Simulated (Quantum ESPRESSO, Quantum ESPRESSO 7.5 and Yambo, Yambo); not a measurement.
**Quasiparticle gap of SnI2 (1T monolayer) in Yambo**

How does a plane-wave GW calculation on SnI2 (1T monolayer) run from the first input to the gap?

Program: Quantum ESPRESSO 7.5 and Yambo 5.3.0. Level of theory: PBE and many-body steps on it, plane waves. Results are calculated unless marked as measured.

## Step 1: The structure

The cell holds 3 atoms: 1 Sn and 2 I. Its edges and angles: a = 4.579 Å, b = 4.579 Å, c = 16.000 Å, α = 90.0°, β = 90.0°, γ = 120.0°. Vacuum lies along c.

The structure was relaxed with PBE. The runs that relaxed it are not among those shown. Spin-orbit coupling is left out unless a step names it.

## Step 2: Ground state

This step: Quantum ESPRESSO 7.5; DFT, PBE, plane waves, norm-conserving pseudopotentials.

The ground-state density comes first.

pw.in

```
&control
  calculation = 'scf'
  prefix = 'x'
  outdir = 'o'
  pseudo_dir = 'pseudo'
/
&system
  ibrav = 0
  nat = 3
  ntyp = 2
  ecutwfc = 84.0
  nbnd = 41
  force_symmorphic = .true.
/
&electrons
  conv_thr = 1e-10
  electron_maxstep = 80
  mixing_beta = 0.5
/
ATOMIC_SPECIES
  Sn 118.71 Sn.upf
  I 126.9 I.upf
CELL_PARAMETERS angstrom
  4.5785710150 0.0000000003 0.0000000000
  -2.2892855077 3.9651588119 0.0000000000
  0.0000000000 0.0000000000 16.0000000000
ATOMIC_POSITIONS crystal
  Sn 0.0000000000 0.0000000000 0.5000000000
  I 0.3333333333 0.6666666667 0.6153960263
  I 0.6666666667 0.3333333333 0.3846039737
K_POINTS automatic
  9 9 1 0 0 0
```

Launch:

```console
$ OMP_NUM_THREADS=1 mpirun -n 8 pw.x -nk 8 -in pw.in > pw.out
```

What it wrote:

```text
Program PWSCF v.7.5 starts

     This program is part of the open-source Quantum ESPRESSO suite
     for quantum simulation of materials; please cite
         "P. Giannozzi et al., J. Phys.:Condens. Matter 21 395502 (2009);
         "P. Giannozzi et al., J. Phys.:Condens. Matter 29 465901 (2017);
         "P. Giannozzi et al., J. Chem. Phys. 152 154105 (2020);
     in publications or presentations arising from this work. More details at
     Message from routine setup:
     using ibrav=0 with symmetry is DISCOURAGED, use correct ibrav instead

     G-vector sticks info

     bravais-lattice index     =            0
     lattice parameter (alat)  =       8.6522  a.u.
     unit-cell volume          =    1960.2304 (a.u.)^3
     number of atoms/cell      =            3
     number of atomic types    =            2
     number of electrons       =        72.00
     number of Kohn-Sham states=           41
     kinetic-energy cutoff     =      84.0000  Ry
     charge density cutoff     =     336.0000  Ry
     scf convergence threshold =      1.0E-10
     mixing beta               =       0.5000
     number of iterations used =            8  plain     mixing
     Exchange-correlation= PBE
                           (   1   4   3   4   0   0   0)

     celldm(1)=   8.652245  celldm(2)=   0.000000  celldm(3)=   0.000000
     celldm(4)=   0.000000  celldm(5)=   0.000000  celldm(6)=   0.000000

     crystal axes: (cart. coord. in units of alat)
               a(1) = (   1.000000   0.000000   0.000000 )
               a(2) = (  -0.500000   0.866025   0.000000 )
               a(3) = (   0.000000   0.000000   3.494540 )

     reciprocal axes: (cart. coord. in units 2 pi/alat)
               b(1) = (  1.000000  0.577350 -0.000000 )
               b(2) = ( -0.000000  1.154701  0.000000 )
               b(3) = (  0.000000 -0.000000  0.286161 )
     Pseudo is Norm-conserving + core correction, Zval = 22.0
     Generated using ONCVPSP code by D. R. Hamann
     Using radial grid of 1628 points,  6 beta functions with:
     Pseudo is Norm-conserving + core correction, Zval = 25.0
     Generated using ONCVPSP code by D. R. Hamann
     Using radial grid of 1188 points,  8 beta functions with:
     Sn               22.00   118.71000     Sn( 1.00)
     I                25.00   126.90000     I ( 1.00)

     12 Sym. Ops., with inversion, found

   Cartesian axes

     site n.     atom                  positions (alat units)
         1        Sn     tau(   1) = (   0.0000000   0.0000000   1.7472700  )
         2        I      tau(   2) = (  -0.0000000   0.5773503   2.1505261  )
         3        I      tau(   3) = (   0.5000000   0.2886751   1.3440140  )

     number of k points=    12
                       cart. coord. in units 2pi/alat
        k(    1) = (   0.0000000   0.0000000   0.0000000), wk =   0.0246914
        k(    2) = (  -0.0000000   0.1283001   0.0000000), wk =   0.1481481
        k(    3) = (  -0.0000000   0.2566001   0.0000000), wk =   0.1481481
        k(    4) = (  -0.0000000   0.3849002   0.0000000), wk =   0.1481481
        k(    5) = (  -0.0000000   0.5132002   0.0000000), wk =   0.1481481
        k(    6) = (   0.1111111   0.1924501   0.0000000), wk =   0.1481481
        k(    7) = (   0.1111111   0.3207501   0.0000000), wk =   0.2962963
        k(    8) = (   0.1111111   0.4490502   0.0000000), wk =   0.2962963
        k(    9) = (   0.1111111   0.5773503   0.0000000), wk =   0.1481481
        k(   10) = (   0.2222222   0.3849002   0.0000000), wk =   0.1481481
        k(   11) = (   0.2222222   0.5132002   0.0000000), wk =   0.2962963
        k(   12) = (   0.3333333   0.5773503   0.0000000), wk =   0.0493827

     Dense  grid:   203955 G-vectors     FFT dimensions: (  54,  54, 180)

     Initial potential from superposition of free atoms

     starting charge      71.9983, renormalised to      72.0000
     Starting wfcs are   39 randomized atomic wfcs +    2 random wfcs

     per-process dynamical memory:   168.3 Mb

     Self-consistent Calculation

     iteration #  1     ecut=    84.00 Ry     beta= 0.50

     Threshold (ethr) on eigenvalues was too large:
     Diagonalizing with lowered threshold

     total energy              =   -1694.11964227 Ry
     estimated scf accuracy    <       0.04884362 Ry

     iteration #  2     ecut=    84.00 Ry     beta= 0.50

     total energy              =   -1694.12949091 Ry
     estimated scf accuracy    <       0.02076907 Ry

     iteration #  3     ecut=    84.00 Ry     beta= 0.50

     total energy              =   -1694.13413009 Ry
     estimated scf accuracy    <       0.00146202 Ry

     iteration #  4     ecut=    84.00 Ry     beta= 0.50

     total energy              =   -1694.13436243 Ry
     estimated scf accuracy    <       0.00012479 Ry

     iteration #  5     ecut=    84.00 Ry     beta= 0.50

     total energy              =   -1694.13437655 Ry
     estimated scf accuracy    <       0.00000959 Ry

     iteration #  6     ecut=    84.00 Ry     beta= 0.50

     total energy              =   -1694.13437849 Ry
     estimated scf accuracy    <       0.00000039 Ry

     iteration #  7     ecut=    84.00 Ry     beta= 0.50

     total energy              =   -1694.13437861 Ry
     estimated scf accuracy    <       0.00000005 Ry

     iteration #  8     ecut=    84.00 Ry     beta= 0.50

     total energy              =   -1694.13437863 Ry
     estimated scf accuracy    <          2.9E-09 Ry

     iteration #  9     ecut=    84.00 Ry     beta= 0.50

     total energy              =   -1694.13437863 Ry
     estimated scf accuracy    <          9.8E-10 Ry

     iteration # 10     ecut=    84.00 Ry     beta= 0.50

     End of self-consistent calculation

          k = 0.0000 0.0000 0.0000 ( 25553 PWs)   bands (ev):

  -175.2410-175.2410-129.7095-122.1703-122.1703-122.1695-122.1695-122.1695
  -122.1695 -85.4834 -85.4804 -85.4804 -44.7839 -44.7839 -44.7835 -44.7835
   -44.7829 -44.7823 -44.7823 -44.7801 -44.7791 -44.7791 -21.6317 -21.6305
   -21.6305 -21.6281 -21.6281 -12.8216 -12.4125  -6.5062  -2.1523  -1.9373
    -1.9373  -1.7628  -1.7628  -1.1842   1.2571   2.1244   2.1244   4.5346
     4.9900

          k =-0.0000 0.1283 0.0000 ( 25508 PWs)   bands (ev):

  -175.2410-175.2410-129.7095-122.1703-122.1703-122.1695-122.1695-122.1695
  -122.1695 -85.4834 -85.4804 -85.4804 -44.7831 -44.7825 -44.7822 -44.7816
   -44.7815 -44.7812 -44.7811 -44.7797 -44.7791 -44.7784 -21.6314 -21.6307
   -21.6298 -21.6284 -21.6281 -12.7784 -12.3899  -6.5411  -2.4286  -2.1536
    -2.1192  -2.0025  -1.7135  -0.9114   1.5809   2.1166   2.2436   4.7263
     5.0044

          k =-0.0000 0.2566 0.0000 ( 25496 PWs)   bands (ev):

  -175.2410-175.2410-129.7095-122.1703-122.1703-122.1695-122.1695-122.1695
  -122.1695 -85.4834 -85.4804 -85.4804 -44.7832 -44.7832 -44.7820 -44.7813
   -44.7812 -44.7811 -44.7795 -44.7788 -44.7783 -44.7780 -21.6327 -21.6304
   -21.6290 -21.6286 -21.6271 -12.6615 -12.3344  -6.6544  -3.1074  -2.5167
    -2.4121  -2.0526  -1.7320  -0.8551   1.8301   2.4969   2.5978   4.9734
     5.1243

          k =-0.0000 0.3849 0.0000 ( 25478 PWs)   bands (ev):

     [... further k-points ...]

     highest occupied, lowest unoccupied level (ev):    -0.7935    1.2571

!    total energy              =   -1694.13437863 Ry
     estimated scf accuracy    <          1.9E-11 Ry

     The total energy is the sum of the following terms:
     one-electron contribution =   -3516.31960551 Ry
     hartree contribution      =    1693.57609408 Ry
     xc contribution           =    -212.56626324 Ry
     ewald contribution        =     341.17539606 Ry

     convergence has been achieved in  10 iterations

     XML data file, charge density, pseudopotentials, collected wavefunctions

=------------------------------------------------------------------------------=
   JOB DONE.
=------------------------------------------------------------------------------=
```

The job ended after 43 s (8 MPI ranks of Arm Neoverse V2, shared host; peak memory 2 GiB; 5.7 min of CPU time).

Numbers from this step:

| Property | Result |
| --- | --- |
| total energy | -23049.8725 eV |
| gap | 2.051 eV |
| k of the valence top | 0.1111, 0.1111, 0 |
| k of the conduction bottom | 0, 0, 0 |
| least direct gap | 2.441 eV |

The gap is indirect, with the least direct gap 0.39 eV higher.

## Step 3: Bands along the symmetry lines

The cheap functional maps the bands first; the places of the edges decide which points the dearer methods must see.

pw.in

```
&control
  calculation = 'bands'
  prefix = 'x'
  outdir = 'o'
  pseudo_dir = 'pseudo'
/
&system
  ibrav = 0
  nat = 3
  ntyp = 2
  ecutwfc = 84.0
  nbnd = 42
  force_symmorphic = .true.
/
&electrons
  conv_thr = 1e-9
  electron_maxstep = 80
  diago_full_acc = .true.
  diago_thr_init = 5e-6
/
ATOMIC_SPECIES
  Sn 118.71 Sn.upf
  I 126.9 I.upf
CELL_PARAMETERS angstrom
  4.5785710150 0.0000000003 0.0000000000
  -2.2892855077 3.9651588119 0.0000000000
  0.0000000000 0.0000000000 16.0000000000
ATOMIC_POSITIONS crystal
  Sn 0.0000000000 0.0000000000 0.5000000000
  I 0.3333333333 0.6666666667 0.6153960263
  I 0.6666666667 0.3333333333 0.3846039737
K_POINTS crystal
  25
  0.00000000 0.00000000 0.00000000 1
  0.06250000 0.00000000 0.00000000 1
  0.12500000 0.00000000 0.00000000 1
  0.18750000 0.00000000 0.00000000 1
  0.25000000 0.00000000 0.00000000 1
  0.31250000 0.00000000 0.00000000 1
  0.37500000 0.00000000 0.00000000 1
  0.43750000 0.00000000 0.00000000 1
  0.50000000 0.00000000 0.00000000 1
  0.47916667 0.04166667 0.00000000 1
  0.45833333 0.08333333 0.00000000 1
  0.43750000 0.12500000 0.00000000 1
  0.41666666 0.16666666 0.00000000 1
  0.39583333 0.20833333 0.00000000 1
  0.37500000 0.25000000 0.00000000 1
  0.35416666 0.29166666 0.00000000 1
  0.33333333 0.33333333 0.00000000 1
  0.29166666 0.29166666 0.00000000 1
  0.25000000 0.25000000 0.00000000 1
  0.20833333 0.20833333 0.00000000 1
  0.16666666 0.16666666 0.00000000 1
  0.12500000 0.12500000 0.00000000 1
  0.08333333 0.08333333 0.00000000 1
  0.04166667 0.04166667 0.00000000 1
  0.00000000 0.00000000 0.00000000 1
```

What it wrote:

```text
[banner, memory and clock lines left out]
Program PWSCF v.7.5 starts

     Atomic positions and unit cell read from directory:
     o/x.save/

     Message from routine setup:
     using ibrav=0 with symmetry is DISCOURAGED, use correct ibrav instead

     G-vector sticks info

     bravais-lattice index     =            0
     lattice parameter (alat)  =       8.6522  a.u.
     unit-cell volume          =    1960.2304 (a.u.)^3
     number of atoms/cell      =            3
     number of atomic types    =            2
     number of electrons       =        72.00
     number of Kohn-Sham states=           42
     kinetic-energy cutoff     =      84.0000  Ry
     charge density cutoff     =     336.0000  Ry
     Exchange-correlation= PBE
                           (   1   4   3   4   0   0   0)

     celldm(1)=   8.652245  celldm(2)=   0.000000  celldm(3)=   0.000000
     celldm(4)=   0.000000  celldm(5)=   0.000000  celldm(6)=   0.000000

     crystal axes: (cart. coord. in units of alat)
               a(1) = (   1.000000   0.000000   0.000000 )
               a(2) = (  -0.500000   0.866025   0.000000 )
               a(3) = (   0.000000   0.000000   3.494540 )

     reciprocal axes: (cart. coord. in units 2 pi/alat)
               b(1) = (  1.000000  0.577350 -0.000000 )
               b(2) = ( -0.000000  1.154701  0.000000 )
               b(3) = (  0.000000 -0.000000  0.286161 )
     Pseudo is Norm-conserving + core correction, Zval = 22.0
     Generated using ONCVPSP code by D. R. Hamann
     Using radial grid of 1628 points,  6 beta functions with:
     Pseudo is Norm-conserving + core correction, Zval = 25.0
     Generated using ONCVPSP code by D. R. Hamann
     Using radial grid of 1188 points,  8 beta functions with:
     Sn               22.00   118.71000     Sn( 1.00)
     I                25.00   126.90000     I ( 1.00)

     12 Sym. Ops., with inversion, found

   Cartesian axes

     site n.     atom                  positions (alat units)
         1        Sn     tau(   1) = (   0.0000000   0.0000000   1.7472700  )
         2        I      tau(   2) = (  -0.0000000   0.5773503   2.1505261  )
         3        I      tau(   3) = (   0.5000000   0.2886751   1.3440140  )

     number of k points=    25
                       cart. coord. in units 2pi/alat
        k(    1) = (   0.0000000   0.0000000   0.0000000), wk =   0.0800000
        k(    2) = (   0.0625000   0.0360844   0.0000000), wk =   0.0800000
        k(    3) = (   0.1250000   0.0721688   0.0000000), wk =   0.0800000
[...]
[... 13 further rows ...]
        k(   24) = (   0.0416667   0.0721688   0.0000000), wk =   0.0800000
        k(   25) = (   0.0000000   0.0000000   0.0000000), wk =   0.0800000

     Dense  grid:   203955 G-vectors     FFT dimensions: (  54,  54, 180)

     The potential is recalculated from file :
     o/x.save/charge-density

     Starting wfcs are   39 randomized atomic wfcs +    3 random wfcs

     Band Structure Calculation

     End of band structure calculation

          k = 0.0000 0.0000 0.0000 ( 25553 PWs)   bands (ev):

  -175.2410-175.2410-129.7095-122.1703-122.1703-122.1695-122.1695-122.1695
  -122.1695 -85.4834 -85.4804 -85.4804 -44.7839 -44.7839 -44.7835 -44.7835
   -44.7829 -44.7822 -44.7822 -44.7801 -44.7791 -44.7791 -21.6317 -21.6305
   -21.6305 -21.6281 -21.6281 -12.8216 -12.4125  -6.5062  -2.1523  -1.9372
[...]
4.9900   5.8563

          k = 0.0625 0.0361 0.0000 ( 25513 PWs)   bands (ev):

  -175.2410-175.2410-129.7095-122.1703-122.1703-122.1695-122.1695-122.1695
[...]
4.9943   5.9366

          k = 0.1250 0.0722 0.0000 ( 25496 PWs)   bands (ev):

  -175.2410-175.2410-129.7095-122.1703-122.1703-122.1695-122.1695-122.1695
[...]
5.0090   5.8215

[...]
k = 0.0417 0.0722 0.0000 ( 25509 PWs)   bands (ev):

  -175.2410-175.2410-129.7095-122.1703-122.1703-122.1695-122.1695-122.1695
[...]
4.9958   5.9614

          k = 0.0000 0.0000 0.0000 ( 25553 PWs)   bands (ev):

  -175.2410-175.2410-129.7095-122.1703-122.1703-122.1695-122.1695-122.1695
[...]
-21.6305 -21.6281 -21.6281 -12.8216 -12.4125  -6.5062  -2.1523  -1.9372
    -1.9372  -1.7628  -1.7628  -1.1842   1.2571   2.1245   2.1245   4.5346
     4.9900   5.8563

     XML data file, pseudopotentials, collected wavefunctions
```

It took 19 s on 8 MPI ranks; peak memory 1.9 GiB.

Numbers from this step:

```yaml
gap: 2.048 eV
k_of_the_valence_top: 0.125, 0.125, 0
k_of_the_conduction_bottom: 0, 0, 0
least_direct_gap: 2.440 eV
```

The gap is 2.048 eV, −0.003 eV from the run before at this level.

The electronic bands at the labelled points (eV, zero at the top of the highest filled band):

```
  point  band 33  band 34  band 35  band 36  band 37  band 38  band 39  band 40
      Γ    -1.15    -0.97    -0.97    -0.39     2.05     2.92     2.92     5.33
halfway    -1.69    -1.25    -0.96    -0.12     2.66     3.35     3.52     5.73
      M    -2.03    -1.22    -1.07    -0.60     2.85     3.60     3.83     5.24
halfway    -2.20    -1.28    -1.20    -0.26     3.32     3.47     3.86     5.72
      K    -2.52    -1.27    -1.27    -0.11     3.52     3.52     4.01     6.80
halfway    -1.62    -1.29    -1.09    -0.03     3.00     3.26     3.57     5.93
      Γ    -1.15    -0.97    -0.97    -0.39     2.05     2.92     2.92     5.33
```

(Continued in part 2 of 3.)

[Paths, hosts, dates, memory and timing lines, banners, echoed tables and standing remarks are left out of the program output.]

[Logs are printed without paths, hosts, clocks, repeated set-up lines and the standing remarks that a program may print on its own settings, such as how far it seeks lower states.]

[Runs of the session that timed out or met a known fault of the program may be left out.]

[Hosts, paths, dates, database ids (printed as entryN), source tags and the programs' standing remarks are cut or masked in the printed files.]
